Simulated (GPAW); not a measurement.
# HfS2 (2H monolayer): G0W0 on several meshes in GPAW

How does the mesh move the gap of HfS2 (2H monolayer)?

Calculated with GPAW 26.7.0; PBE and many-body steps on it, plane waves.

Most raw output is cut from this account.

### 1. Starting point

The cell holds 3 atoms: 1 Hf and 2 S. Cell: a = 3.542 Å, b = 3.542 Å, c = 14.600 Å, α = 90.0°, β = 90.0°, γ = 120.0°. Vacuum lies along c.

As a file:

```cif
data_structure
_symmetry_space_group_name_H-M 'P 1'
_symmetry_Int_Tables_number 1
_cell_length_a 3.5420
_cell_length_b 3.5420
_cell_length_c 14.6000
_cell_angle_alpha 90.000
_cell_angle_beta 90.000
_cell_angle_gamma 120.000
_cell_volume 158.63
loop_
_atom_site_label
_atom_site_type_symbol
_atom_site_fract_x
_atom_site_fract_y
_atom_site_fract_z
_atom_site_occupancy
Hf1 Hf 0.33333 0.66667 0.50000 1
S2 S 0.66667 0.33333 0.60741 1
S3 S 0.66667 0.33333 0.39259 1
```

The structure was relaxed with PBE. The runs that relaxed it are not among those shown. Spin-orbit coupling is left out unless a step names it.

### 2. Empty states on the mesh, 12×12×1 mesh, 267 bands

This step: GPAW 26.7.0; DFT, PBE, plane waves, PAW.

The sums over transitions need many empty states on a uniform mesh; this step solves for them.

The input, run.py:

```python
import json
import numpy as np
from gpaw.mpi import world
from gpaw import GPAW

calc = GPAW('gs.gpw').fixed_density(kpts={'size': (12, 12, 1), 'gamma': True},
    parallel={'domain': 1, 'band': 1},
    txt='nscf.txt')
calc.diagonalize_full_hamiltonian(nbands=267)
calc.write('full.gpw', mode='all')
res = {}
kpts = calc.get_ibz_k_points()
res['kpts'] = kpts
res['eigenvalues'] = [calc.get_eigenvalues(kpt=k) for k in range(len(kpts))]
res['n_electrons'] = calc.get_number_of_electrons()

if world.rank == 0:
    with open('result.json', 'w') as f:
        json.dump(res, f, default=lambda x: x.tolist())
```

Run with:

```bash
mpirun -n 8 gpaw python run.py
```

It took 3.1 min on 8 MPI ranks of Arm Neoverse V1, shared host; peak memory 8.9 GiB; 25 min of CPU time.

Numbers from this step:

```
gap                                                           : 1.102 eV
k of the valence top                                          : 0.1667, -0.0833, 0
k of the conduction bottom                                    : 0.4167, 0, 0
least direct gap                                              : 1.361 eV
k points computed                                             : 19
lowest point of the top converged band, above the valence top : 76.4577 eV
```

On this mesh the gap is 1.102 eV.

### 3. 12×12×1

Now the one-shot GW correction: screening in the RPA, then the self-energy of the levels asked for.

This step: G0W0 on PBE, plane waves, PAW.

The input, run.py:

```python
import json
import numpy as np
from gpaw.mpi import world
from gpaw.response.g0w0 import G0W0

gw = G0W0('full.gpw',
    filename='gw',
    kpts=[0, 2, 12],
    bands=(10, 14),
    ecut=48,
    nbands=119,
    truncation='2D',
    integrate_gamma='sphere',
    q0_correction=True,
    frequencies={'type': 'nonlinear', 'domega0': 0.15, 'omega2': 15.0},
    eta=0.1,
    nblocksmax=True)
gw.calculate()
res = {mode: {k: v for k, v in r.items() if k != 'sigma_eskwn'}
       for mode, r in gw.all_results.items()}

if world.rank == 0:
    with open('result.json', 'w') as f:
        json.dump(res, f, default=lambda x: x.tolist())
```

Run with:

```bash
mpirun -n 8 gpaw python run.py
```

The job ended after 4.8 min (8 MPI ranks; peak memory 3.9 GiB).

This step gave:

| Quantity | Value |
| --- | --- |
| G0W0 gap on the points computed | 2.495 eV |
| least direct G0W0 gap on the computed points | 2.741 eV |
| Z at the valence top | 0.7377 |
| Z at the conduction bottom | 0.7613 |
| starting gap on the mesh | 1.102 eV |
| k of the valence top | 0.1667, -0.0833, 0 |
| k of the conduction bottom | 0.4167, 0, 0 |

The gap on the mesh goes from 1.10 eV to 2.49 eV, a correction of +1.39 eV.

### 4. Empty states on the mesh, 6×6×1 mesh, 129 bands

This step: DFT, PBE, plane waves, PAW.

The input, run.py:

```python
import json
import numpy as np
from gpaw.mpi import world
from gpaw import GPAW

calc = GPAW('gs.gpw').fixed_density(kpts={'size': (6, 6, 1), 'gamma': True},
    nbands=150,
    convergence={'bands': 129},
    txt='nscf.txt')
calc.write('full.gpw', mode='all')
res = {}
kpts = calc.get_ibz_k_points()
res['kpts'] = kpts
res['eigenvalues'] = [calc.get_eigenvalues(kpt=k) for k in range(len(kpts))]
res['n_electrons'] = calc.get_number_of_electrons()

if world.rank == 0:
    with open('result.json', 'w') as f:
        json.dump(res, f, default=lambda x: x.tolist())
```

Run with:

```bash
mpirun -n 8 gpaw python run.py
```

Run time: 22 s. Hardware: 8 MPI ranks; peak memory 1.4 GiB; 2.9 min of CPU time.

This step gave:

* gap: 1.149 eV
* k of the valence top: 0.3333, -0.1667, 0
* k of the conduction bottom: 0.5, 0.5, 0
* least direct gap: 1.403 eV
* k points computed: 7
* lowest point of the top converged band, above the valence top: 46.32 eV

On this mesh the gap is 1.149 eV.

### 5. 6×6×1

This step: G0W0 on PBE, plane waves, PAW.

The input, run.py:

```python
import json
import numpy as np
from gpaw.mpi import world
from gpaw.response.g0w0 import G0W0

gw = G0W0('full.gpw',
    filename='gw',
    kpts=[0, 2, 6],
    bands=(10, 14),
    ecut=48,
    nbands=119,
    truncation='2D',
    integrate_gamma='sphere',
    q0_correction=True,
    frequencies={'type': 'nonlinear', 'domega0': 0.15, 'omega2': 15.0},
    eta=0.1,
    nblocksmax=True)
gw.calculate()
res = {mode: {k: v for k, v in r.items() if k != 'sigma_eskwn'}
       for mode, r in gw.all_results.items()}

if world.rank == 0:
    with open('result.json', 'w') as f:
        json.dump(res, f, default=lambda x: x.tolist())
```

Run with:

```bash
mpirun -n 8 gpaw python run.py
```

It took 33 s on 8 MPI ranks; peak memory 2.5 GiB; 4.4 min of CPU time.

Numbers from this step:

```yaml
g0w0_gap_on_the_points_computed: 2.565 eV
least_direct_g0w0_gap_on_the_computed_points: 2.820 eV
z_at_the_valence_top: 0.7382
z_at_the_conduction_bottom: 0.7553
starting_gap_on_the_mesh: 1.149 eV
k_of_the_valence_top: 0.3333, -0.1667, 0
k_of_the_conduction_bottom: 0.5, 0.5, 0
```

Against G0W0 in GPAW (12×12×1 mesh, 119 bands, screening to 48 eV, full frequency, Hilbert transform), the gap moves by +0.071 eV.

### 6. Side by side

Times are wall times on 8 MPI ranks of Arm Neoverse V1, shared host, good to a factor of about two.

```
    run     mesh  bands  screening cutoff (eV)  DFT gap (eV)  gap on the mesh (eV)  direct (eV)     time
12×12×1  12×12×1    119                     48         1.102                 2.495        2.741  4.8 min
  6×6×1    6×6×1    119                     48         1.149                 2.565        2.820     33 s
```

### 7. Summary of results

```yaml
12x12x1: 2.495 eV
6x6x1: 2.565 eV
known_limits: not at the basis limit; no spin-orbit coupling
```

In words: 6×6×1: +0.071 eV against 12×12×1, +0.047 eV of it in the start. Bands and cutoff are finite, so the gap is not at the basis limit. The miss can reach some tenths of an eV and take either sign; the mesh is an error of its own. These stock PAW sets were not made for GW; the filled d or f shell of Hf lies in the frozen core, which bears on start and correction. In the G0W0 runs levels were corrected at 3 k points alone, so a gap called «on the mesh» is the least over those, and an edge elsewhere would be missed. The many-body steps are scalar-relativistic: spin-orbit coupling is not in them.

[Paths, hosts, dates, memory and timing lines, banners, echoed tables and standing remarks are left out of the program output.]

[Logs are printed without paths, hosts, clocks, repeated set-up lines and the standing remarks that a program may print on its own settings, such as how far it seeks lower states.]

[Runs of the session that timed out or met a known fault of the program may be left out.]

[Hosts, paths, dates, database ids (printed as entryN), source tags and the programs' standing remarks are cut or masked in the printed files.]
